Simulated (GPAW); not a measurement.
**1T-MgCl2 monolayer: work function by functional and basis**

Wanted: work functions and dipole of 1T-MgCl2 monolayer, with the cost of each level. Where a layer proves gapped, the work function hangs on where the smearing puts the Fermi level, and the band edges take its place.

Main program and level: GPAW 26.7.0; GPAW, PAW setups; layer in a repeated cell with vacuum, relaxation of atoms and in-plane cell, in the first sound run; inputs show where later runs differ.

**1. Set-up**

The cell holds 3 atoms: 2 Cl and 1 Mg. Its edges and angles: a = 3.660 Å, b = 3.660 Å, c = 16.188 Å, α = 90.0°, β = 90.0°, γ = 120.0°. Vacuum lies along c.

**2. Relaxing the atoms**

The atoms are relaxed first, since the surface dipole, and with it the work function, follows the positions of the outer layers.

File run.py:

```python
import json
import numpy as np
from ase import Atoms
from ase.filters import FrechetCellFilter
from ase.optimize import BFGS
from gpaw import GPAW, PW

slab = Atoms(
    ['Cl', 'Mg', 'Cl'],
    positions=[
        [1.83000, 1.05655, 7.00000],
        [0.00000, 0.00000, 8.09399],
        [-0.00000, 2.11310, 9.18799]],
    cell=[[3.66, 0.0, 0.0], [-1.83, 3.16965, 0.0], [0.0, 0.0, 16.188]],
    pbc=[True, True, True])

slab.calc = GPAW(mode=PW(600), xc='PBE', kpts={'size': (9, 9, 1), 'gamma': True},
                 occupations={'name': 'fermi-dirac', 'width': 0.05}, nbands='200%',
                 convergence={'density': 1e-05}, maxiter=200,
                 symmetry={'tolerance': 1e-3}, txt='slab.txt')
result = {}
# The in-plane cell is free; stress needs a cell that repeats along all three vectors
path = []
opt = BFGS(FrechetCellFilter(slab, mask=[1, 1, 0, 0, 0, 1]), maxstep=0.2)
opt.attach(lambda: path.append((slab.get_potential_energy(), slab.positions.tolist(), slab.get_forces().tolist())))
result['relaxed'] = bool(opt.run(fmax=0.02, steps=45))
result['path'] = path
result['cell'] = slab.cell.tolist()
print('in-plane lattice', slab.cell.cellpar().round(4)[[0, 1, 5]])
energy = slab.get_potential_energy()
fermi = slab.calc.get_fermi_level()
v = slab.calc.get_electrostatic_potential().mean((0, 1)) - fermi
n = slab.calc.get_pseudo_density().mean((0, 1))
L = slab.cell[2, 2]
z = np.arange(len(v)) * L / len(v)
low, high = slab.positions[:, 2].min(), slab.positions[:, 2].max()
below, above = np.interp([low - 4.8, high + 4.8], z, v)
slopes = [np.interp(x, z, np.gradient(v, z)) for x in (low - 4.8, high + 4.8)]
eps = np.array([[slab.calc.get_eigenvalues(k, s) for k in range(len(slab.calc.get_ibz_k_points()))]
                for s in range(slab.calc.get_number_of_spins())]) - fermi
top, bottom = eps[eps < 0].max(), eps[eps > 0].min()
dipole = slab.get_dipole_moment()[2]
print(f'energy {energy:.4f} eV, Fermi level {fermi:.4f} eV, dipole {dipole:.5f} e A')
print(f'potential 4.8 A off the faces, from the Fermi level: lower {below:.4f} eV, upper {above:.4f} eV')
print(f'slope of the potential there: lower {slopes[0]:.5f}, upper {slopes[1]:.5f} eV/A')
print(f'nearest levels on the mesh: {top:.4f} and {bottom:.4f} eV')
print('magnetic moment', round(slab.get_magnetic_moment(), 3))
result.update(energy=energy, fermi=fermi, dipole=dipole, below=below, above=above, slopes=slopes, edges=[top, bottom],
              z=z.tolist(), v=v.tolist(), n=n.tolist(), positions=slab.positions.tolist(),
              forces=slab.get_forces(apply_constraint=False).tolist(), moments=slab.get_magnetic_moments().tolist())
json.dump(result, open('result.json', 'w'))
```

Started as:

```console
$ OMP_NUM_THREADS=1 OPENBLAS_NUM_THREADS=1 python run.py
```

What it wrote:

```text
Step          Energy          fmax
BFGS:    0      -10.227066        2.338181
BFGS:    1      -10.416665        1.891142
BFGS:    2      -10.783345        0.521985
BFGS:    3      -10.806973        0.243870
BFGS:    4      -10.812537        0.302754
BFGS:    5      -10.819275        0.328856
BFGS:    6      -10.831041        0.300424
BFGS:    7      -10.841791        0.183677
BFGS:    8      -10.846982        0.081110
BFGS:    9      -10.847835        0.011297
in-plane lattice [  3.6658   3.6658 120.    ]
energy -10.8478 eV, Fermi level -2.4850 eV, dipole -0.00008 e A
potential 4.8 A off the faces, from the Fermi level: lower 5.6430 eV, upper 5.6434 eV
slope of the potential there: lower -0.00011, upper -0.00009 eV/A
nearest levels on the mesh: -2.6425 and 3.3490 eV
magnetic moment 0.0
```

It took 6.1 min on 1 thread of Arm Neoverse V1, shared host; peak memory 0.31 GiB.

This step gave:

| Quantity | Value |
| --- | --- |
| dipole along the normal | -8.48e-5 e·Å |
| levels nearest the Fermi level on the mesh | -2.643, 3.349 eV from the Fermi level |

Table of electrostatic potential energy of an electron (without an applied field's), less the Fermi level, planar mean by z:

| z (Å) | electrostatic potential energy of an electron (without an applied field's), less the Fermi level, planar mean (eV) |
| --- | --- |
| 0.0 | 5.64 |
| 0.5 | 5.64 |
| 1.0 | 5.64 |
| 1.5 | 5.64 |
| 2.0 | 5.64 |
| 2.5 | 5.64 |
| 3.0 | 5.64 |
| 3.5 | 5.64 |
| 4.0 | 5.64 |
| 4.5 | 5.62 |
| 5.0 | 5.52 |
| 5.5 | 4.99 |
| 6.0 | 2.11 |
| 6.5 | -9.33 |
| 7.0 | -9.00 |
| 7.5 | -3.14 |
| 8.0 | -6.54 |
| 8.5 | -4.13 |
| 9.0 | -5.13 |
| 9.5 | -13.1 |
| 10.0 | -0.868 |
| 10.5 | 4.41 |
| 11.0 | 5.42 |
| 11.5 | 5.60 |
| 12.0 | 5.64 |
| 12.5 | 5.64 |
| 13.0 | 5.64 |
| 13.5 | 5.64 |
| 14.0 | 5.64 |
| 14.5 | 5.64 |
| 15.0 | 5.64 |
| 15.5 | 5.64 |
| 16.0 | 5.64 |

Pseudo valence density, planar mean against z:

| z (Å) | pseudo valence density, planar mean (e/Å³) |
| --- | --- |
| 0.00 | 0 |
| 0.51 | 0 |
| 0.84 | 0 |
| 1.35 | 0 |
| 1.69 | 0 |
| 2.19 | 0 |
| 2.53 | 1.8e-6 |
| 3.04 | 1.0e-5 |
| 3.54 | 5.4e-5 |
| 3.88 | 1.7e-4 |
| 4.38 | 9.2e-4 |
| 4.72 | 0.00288 |
| 5.23 | 0.0163 |
| 5.56 | 0.0519 |
| 6.07 | 0.243 |
| 6.58 | 0.397 |
| 6.91 | 0.429 |
| 7.42 | 0.299 |
| 7.76 | 0.551 |
| 8.26 | 0.977 |
| 8.60 | 0.319 |
| 9.11 | 0.428 |
| 9.44 | 0.392 |
| 9.95 | 0.340 |
| 10.45 | 0.0909 |
| 10.79 | 0.0292 |
| 11.30 | 0.00512 |
| 11.64 | 0.00163 |
| 12.14 | 3.0e-4 |
| 12.48 | 9.6e-5 |
| 12.98 | 1.7e-5 |
| 13.49 | 3.4e-6 |
| 13.83 | 0 |
| 14.33 | 0 |
| 14.67 | 0 |
| 15.18 | 0 |
| 15.51 | 0 |
| 16.02 | 0 |

The relaxation lowered the energy of the cell by 0.621 eV (energies extrapolated to zero smearing; the optimiser's log prints free energies). The largest force left on a free atom is 0.011 eV/Å.

**3. The slab's potential**

The work function is the vacuum plateau of the electrostatic potential less the Fermi level; a dipole layer lets the two faces have plateaus of their own.

This step: GPAW, PAW setups; slab in vacuum (GPAW 26.7.0).

The cell differs from the one that the last finished run ended in (c 16.188 → 16.754 Å).

Changes to run.py since step 2:

```diff
@@ -3,4 +3,2 @@
 from ase import Atoms
-from ase.filters import FrechetCellFilter
-from ase.optimize import BFGS
 from gpaw import GPAW, PW
@@ -10,21 +8,14 @@
     positions=[
-        [1.83000, 1.05655, 7.00000],
-        [0.00000, 0.00000, 8.09399],
-        [-0.00000, 2.11310, 9.18799]],
-    cell=[[3.66, 0.0, 0.0], [-1.83, 3.16965, 0.0], [0.0, 0.0, 16.188]],
-    pbc=[True, True, True])
+        [1.83288, 1.05821, 7.00000],
+        [-0.00000, -0.00000, 8.37687],
+        [-0.00000, 2.11643, 9.75375]],
+    cell=[[3.66576, 0.0, 0.0], [-1.83288, 3.17464, 0.0], [0.0, 0.0, 16.7537]],
+    pbc=[True, True, False])
 
-slab.calc = GPAW(mode=PW(600), xc='PBE', kpts={'size': (9, 9, 1), 'gamma': True},
+slab.calc = GPAW(mode=PW(400), xc='PBE', kpts={'size': (9, 9, 1), 'gamma': True},
                  occupations={'name': 'fermi-dirac', 'width': 0.05}, nbands='200%',
                  convergence={'density': 1e-05}, maxiter=200,
+                 poissonsolver={'dipolelayer': 'xy'},
                  symmetry={'tolerance': 1e-3}, txt='slab.txt')
 result = {}
-# The in-plane cell is free; stress needs a cell that repeats along all three vectors
-path = []
-opt = BFGS(FrechetCellFilter(slab, mask=[1, 1, 0, 0, 0, 1]), maxstep=0.2)
-opt.attach(lambda: path.append((slab.get_potential_energy(), slab.positions.tolist(), slab.get_forces().tolist())))
-result['relaxed'] = bool(opt.run(fmax=0.02, steps=45))
-result['path'] = path
-result['cell'] = slab.cell.tolist()
-print('in-plane lattice', slab.cell.cellpar().round(4)[[0, 1, 5]])
 energy = slab.get_potential_energy()
```

What it wrote:

```text
energy -10.7362 eV, Fermi level -2.3056 eV, dipole 0.00045 e A
potential 4.8 A off the faces, from the Fermi level: lower 5.3610 eV, upper 5.3543 eV
slope of the potential there: lower -0.00005, upper 0.00005 eV/A
nearest levels on the mesh: -2.9293 and 3.0657 eV
magnetic moment 0.0
```

Wall time 26 s (1 thread); peak memory 0.18 GiB.

This step gave:

* dipole along the normal: 4.51e-4 e·Å
* levels nearest the Fermi level on the mesh: -2.929, 3.066 eV from the Fermi level
* upper work function: 5.354 eV
* lower work function: 5.361 eV
* upper ionisation energy: 8.284 eV

The electrostatic potential energy of an electron (without an applied field's), less the Fermi level, planar mean by z:

z (Å), electrostatic potential energy of an electron (without an applied field's), less the Fermi level, planar mean (eV) and a bar from the least value:
```
        0        5.4 ##############################
        1        5.4 ##############################
        2        5.4 ##############################
        3        5.4 ##############################
        4        5.4 ##############################
        5        5.3 ##############################
        6        4.0 ############################
        7      -13.6 
        8       -4.7 ##############
        9       -3.4 ################
       10       -8.7 ########
       11        4.8 #############################
       12        5.3 ##############################
       13        5.4 ##############################
       14        5.4 ##############################
       15        5.4 ##############################
       16        5.4 ##############################
```

The pseudo valence density, planar mean oscillates, so the rows of the table below give means over windows of 1 Å about each position, cut where the curve ends. Its maxima inside the range that stand out by 2 % of the span (Å: e/Å³): 7.3: 0.434, 8.4: 1.22, 9.4: 0.434. Its minima: 7.7: 0.291, 9.0: 0.291.

Table of pseudo valence density, planar mean by z; means over each step:

| z (Å) | pseudo valence density, planar mean (e/Å³) |
| --- | --- |
| 3 | 5.9e-6 |
| 4 | 1.7e-4 |
| 5 | 0.00490 |
| 6 | 0.120 |
| 7 | 0.397 |
| 8 | 0.638 |
| 9 | 0.481 |
| 10 | 0.359 |
| 11 | 0.0599 |
| 12 | 0.00205 |
| 13 | 7.3e-5 |

The layer is gapped, so the Fermi level lies somewhere inside the gap, set by smearing and numerics, and these work functions are no property of the material; the band edges below the vacuum level are. The potential is flat to 5.2e-5 eV/Å where it is read, so the vacuum is wide enough.

**4. Self-consistent run: xc = "RPBE"**

The same geometry under RPBE, to see how far the functional moves the levels against the vacuum.

Changes to run.py since step 3:

```diff
@@ -14,3 +14,3 @@
 
-slab.calc = GPAW(mode=PW(400), xc='PBE', kpts={'size': (9, 9, 1), 'gamma': True},
+slab.calc = GPAW(mode=PW(400), xc='RPBE', kpts={'size': (9, 9, 1), 'gamma': True},
                  occupations={'name': 'fermi-dirac', 'width': 0.05}, nbands='200%',
```

What it wrote:

```text
energy -10.1206 eV, Fermi level -2.2046 eV, dipole 0.00045 e A
potential 4.8 A off the faces, from the Fermi level: lower 5.2686 eV, upper 5.2619 eV
slope of the potential there: lower -0.00005, upper 0.00005 eV/A
nearest levels on the mesh: -2.9616 and 3.1917 eV
magnetic moment 0.0
```

It took 26 s on 1 thread; peak memory 0.18 GiB.

This step gave:

| Quantity | Value |
| --- | --- |
| levels nearest the Fermi level on the mesh | -2.962, 3.192 eV from the Fermi level |
| upper work function | 5.262 eV |
| lower work function | 5.269 eV |
| upper ionisation energy | 8.224 eV |

The electrostatic potential energy of an electron (without an applied field's), less the Fermi level, planar mean by z:

| z (Å) | electrostatic potential energy of an electron (without an applied field's), less the Fermi level, planar mean (eV) |
| --- | --- |
| 0 | 5.27 |
| 1 | 5.27 |
| 2 | 5.27 |
| 3 | 5.27 |
| 4 | 5.27 |
| 5 | 5.22 |
| 6 | 3.90 |
| 7 | -13.7 |
| 8 | -4.82 |
| 9 | -3.54 |
| 10 | -8.83 |
| 11 | 4.67 |
| 12 | 5.24 |
| 13 | 5.26 |
| 14 | 5.26 |
| 15 | 5.26 |
| 16 | 5.26 |

The pseudo valence density, planar mean by z:

| z (Å) | pseudo valence density, planar mean (e/Å³) |
| --- | --- |
| 0.00 | 1.3e-6 |
| 0.42 | 1.2e-6 |
| 0.84 | 0 |
| 1.26 | 0 |
| 1.88 | 0 |
| 2.30 | 0 |
| 2.72 | 1.3e-6 |
| 3.14 | 6.1e-6 |
| 3.56 | 2.4e-5 |
| 3.98 | 9.8e-5 |
| 4.40 | 3.9e-4 |
| 4.82 | 0.00157 |
| 5.44 | 0.0129 |
| 5.86 | 0.0546 |
| 6.28 | 0.203 |
| 6.70 | 0.403 |
| 7.12 | 0.412 |
| 7.54 | 0.364 |
| 7.96 | 0.405 |
| 8.59 | 0.871 |
| 9.01 | 0.291 |
| 9.42 | 0.435 |
| 9.84 | 0.391 |
| 10.26 | 0.324 |
| 10.68 | 0.109 |
| 11.10 | 0.0267 |
| 11.73 | 0.00315 |
| 12.15 | 7.8e-4 |
| 12.57 | 1.9e-4 |
| 12.98 | 4.8e-5 |
| 13.40 | 1.2e-5 |
| 13.82 | 3.2e-6 |
| 14.24 | 1.2e-6 |
| 14.66 | 0 |
| 15.29 | 0 |
| 15.71 | 0 |
| 16.13 | 0 |
| 16.54 | 0 |

Force by atom:

| atom | x (eV/Å) | y (eV/Å) | z (eV/Å) | size |
| --- | --- | --- | --- | --- |
| Cl1 | 0.000 | 0.000 | -0.163 | 0.163 |
| Mg2 | 0.000 | 0.000 | 0.000 | 0.000 |
| Cl3 | 0.000 | 0.000 | 0.163 | 0.163 |

The highest filled level lies 2.96 eV under the Fermi level, so the ionisation energy from the upper face is 5.262 + 2.96 = 8.224 eV, against 8.284 eV in the base run.

**5. Self-consistent run: xc = "revPBE"**

The same geometry under revPBE, to see how far the functional moves the levels against the vacuum.

Changes to run.py since step 4:

```diff
@@ -14,3 +14,3 @@
 
-slab.calc = GPAW(mode=PW(400), xc='RPBE', kpts={'size': (9, 9, 1), 'gamma': True},
+slab.calc = GPAW(mode=PW(400), xc='revPBE', kpts={'size': (9, 9, 1), 'gamma': True},
                  occupations={'name': 'fermi-dirac', 'width': 0.05}, nbands='200%',
```

What it wrote:

```text
energy -10.1525 eV, Fermi level -2.2054 eV, dipole 0.00045 e A
potential 4.8 A off the faces, from the Fermi level: lower 5.2605 eV, upper 5.2538 eV
slope of the potential there: lower -0.00005, upper 0.00005 eV/A
nearest levels on the mesh: -2.9586 and 3.1990 eV
magnetic moment 0.0
```

Elapsed: 26 s, on 1 thread; peak memory 0.18 GiB.

This step gave:

* levels nearest the Fermi level on the mesh: -2.959, 3.199 eV from the Fermi level
* upper work function: 5.254 eV
* lower work function: 5.260 eV
* upper ionisation energy: 8.212 eV

The highest filled level lies 2.96 eV under the Fermi level, so the ionisation energy from the upper face is 5.254 + 2.96 = 8.212 eV, against 8.284 eV in the base run.

**6. OptPBE vdW: xc = "optPBE-vdW"**

The same geometry under optPBE-vdW, to see how far the functional moves the levels against the vacuum (the van der Waals functionals take revPBE setups).

Changes to run.py since step 5:

```diff
@@ -14,3 +14,3 @@
 
-slab.calc = GPAW(mode=PW(400), xc='revPBE', kpts={'size': (9, 9, 1), 'gamma': True},
+slab.calc = GPAW(mode=PW(400), xc='optPBE-vdW', kpts={'size': (9, 9, 1), 'gamma': True},
                  occupations={'name': 'fermi-dirac', 'width': 0.05}, nbands='200%',
```

What it wrote:

```text
energy -27.2006 eV, Fermi level -2.3433 eV, dipole 0.00045 e A
potential 4.8 A off the faces, from the Fermi level: lower 5.4464 eV, upper 5.4397 eV
slope of the potential there: lower -0.00005, upper 0.00005 eV/A
nearest levels on the mesh: -3.0563 and 2.9351 eV
magnetic moment 0.0
```

Wall time 35 s (1 thread); peak memory 0.32 GiB.

This step gave:

```yaml
levels_nearest_the_fermi_level_on_the_mesh: -3.056, 2.935 eV from the Fermi level
upper_work_function: 5.440 eV
lower_work_function: 5.446 eV
upper_ionisation_energy: 8.496 eV
```

The highest filled level lies 3.06 eV under the Fermi level, so the ionisation energy from the upper face is 5.440 + 3.06 = 8.496 eV, against 8.284 eV in the base run.

**7. Self-consistent run: xc = "LDA"**

The same geometry under LDA, to see how far the functional moves the levels against the vacuum.

Changes to run.py since step 6:

```diff
@@ -14,3 +14,3 @@
 
-slab.calc = GPAW(mode=PW(400), xc='optPBE-vdW', kpts={'size': (9, 9, 1), 'gamma': True},
+slab.calc = GPAW(mode=PW(400), xc='LDA', kpts={'size': (9, 9, 1), 'gamma': True},
                  occupations={'name': 'fermi-dirac', 'width': 0.05}, nbands='200%',
```

What it wrote:

```text
energy -11.8864 eV, Fermi level -2.5444 eV, dipole 0.00045 e A
potential 4.8 A off the faces, from the Fermi level: lower 5.5932 eV, upper 5.5865 eV
slope of the potential there: lower -0.00005, upper 0.00005 eV/A
nearest levels on the mesh: -2.8653 and 2.8475 eV
magnetic moment 0.0
```

Wall time 24 s (1 thread); peak memory 0.17 GiB.

This step gave:

```yaml
dipole_along_the_normal: 4.52e-4 e·Å
levels_nearest_the_fermi_level_on_the_mesh: -2.865, 2.847 eV from the Fermi level
upper_work_function: 5.586 eV
lower_work_function: 5.593 eV
upper_ionisation_energy: 8.452 eV
```

The highest filled level lies 2.87 eV under the Fermi level, so the ionisation energy from the upper face is 5.586 + 2.87 = 8.452 eV, against 8.284 eV in the base run.

**8. Self-consistent run: xc = "vdW-DF2"**

The same geometry under vdW-DF2, to see how far the functional moves the levels against the vacuum (the van der Waals functionals take revPBE setups).

Changes to run.py since step 7:

```diff
@@ -14,3 +14,3 @@
 
-slab.calc = GPAW(mode=PW(400), xc='LDA', kpts={'size': (9, 9, 1), 'gamma': True},
+slab.calc = GPAW(mode=PW(400), xc='vdW-DF2', kpts={'size': (9, 9, 1), 'gamma': True},
                  occupations={'name': 'fermi-dirac', 'width': 0.05}, nbands='200%',
```

What it wrote:

```text
energy -90.0898 eV, Fermi level -2.4733 eV, dipole 0.00045 e A
potential 4.8 A off the faces, from the Fermi level: lower 5.6063 eV, upper 5.5996 eV
slope of the potential there: lower -0.00011, upper 0.00011 eV/A
nearest levels on the mesh: -3.0727 and 1.3341 eV
magnetic moment 0.0
```

Elapsed: 34 s, on 1 thread; peak memory 0.32 GiB.

Numbers from this step:

```yaml
levels_nearest_the_fermi_level_on_the_mesh: -3.073, 1.334 eV from the Fermi level
upper_work_function: 5.600 eV
lower_work_function: 5.606 eV
upper_ionisation_energy: 8.672 eV
```

The highest filled level lies 3.07 eV under the Fermi level, so the ionisation energy from the upper face is 5.600 + 3.07 = 8.672 eV, against 8.284 eV in the base run. The gap on the mesh falls from 6.00 to 4.41 eV, more than a change of this kind should bring; an empty state of the vacuum under the conduction band is the likely cause.

**9. Real-space grid: mode = "fd"**

A real-space grid is a second complete basis, so it checks the plane-wave result.

Changes to run.py since step 8:

```diff
@@ -3,3 +3,3 @@
 from ase import Atoms
-from gpaw import GPAW, PW
+from gpaw import GPAW
 
@@ -14,3 +14,3 @@
 
-slab.calc = GPAW(mode=PW(400), xc='vdW-DF2', kpts={'size': (9, 9, 1), 'gamma': True},
+slab.calc = GPAW(mode='fd', h=0.18, xc='PBE', kpts={'size': (9, 9, 1), 'gamma': True},
                  occupations={'name': 'fermi-dirac', 'width': 0.05}, nbands='200%',
```

What it wrote:

```text
energy -10.7431 eV, Fermi level -5.3016 eV, dipole 0.00043 e A
potential 4.8 A off the faces, from the Fermi level: lower 5.3050 eV, upper 5.2982 eV
slope of the potential there: lower -0.00001, upper 0.00001 eV/A
nearest levels on the mesh: -2.9858 and 3.0095 eV
magnetic moment 0.0
```

The job ended after 59 s (1 thread; peak memory 0.32 GiB).

This step gave:

```
dipole along the normal                    : 4.32e-4 e·Å
levels nearest the Fermi level on the mesh : -2.986, 3.010 eV from the Fermi level
upper work function                        : 5.298 eV
lower work function                        : 5.305 eV
upper ionisation energy                    : 8.284 eV
```

Electrostatic potential energy of an electron (without an applied field's), less the Fermi level, planar mean against z:

| z (Å) | electrostatic potential energy of an electron (without an applied field's), less the Fermi level, planar mean (eV) |
| --- | --- |
| 0.0 | 5.30 |
| 0.5 | 5.30 |
| 1.0 | 5.30 |
| 1.5 | 5.30 |
| 2.0 | 5.30 |
| 2.5 | 5.30 |
| 3.0 | 5.30 |
| 3.5 | 5.30 |
| 4.0 | 5.30 |
| 4.5 | 5.30 |
| 5.0 | 5.26 |
| 5.5 | 5.06 |
| 6.0 | 3.95 |
| 6.5 | -1.83 |
| 7.0 | -13.7 |
| 7.5 | -5.07 |
| 8.0 | -4.71 |
| 8.5 | -6.72 |
| 9.0 | -3.46 |
| 9.5 | -10.0 |
| 10.0 | -8.79 |
| 10.5 | 2.08 |
| 11.0 | 4.71 |
| 11.5 | 5.19 |
| 12.0 | 5.28 |
| 12.5 | 5.29 |
| 13.0 | 5.30 |
| 13.5 | 5.30 |
| 14.0 | 5.30 |
| 14.5 | 5.30 |
| 15.0 | 5.30 |
| 15.5 | 5.30 |
| 16.0 | 5.30 |
| 16.5 | 5.30 |

The highest filled level lies 2.99 eV under the Fermi level, so the ionisation energy from the upper face is 5.298 + 2.99 = 8.284 eV, against 8.284 eV in the base run.

(Part 1 of 2 ends here.)

[Logs are printed without paths, hosts, clocks, repeated set-up lines and the standing remarks that a program may print on its own settings, such as how far it seeks lower states.]

[Hosts, paths, dates, database ids (printed as entryN), source tags and the programs' standing remarks are cut or masked in the printed files.]
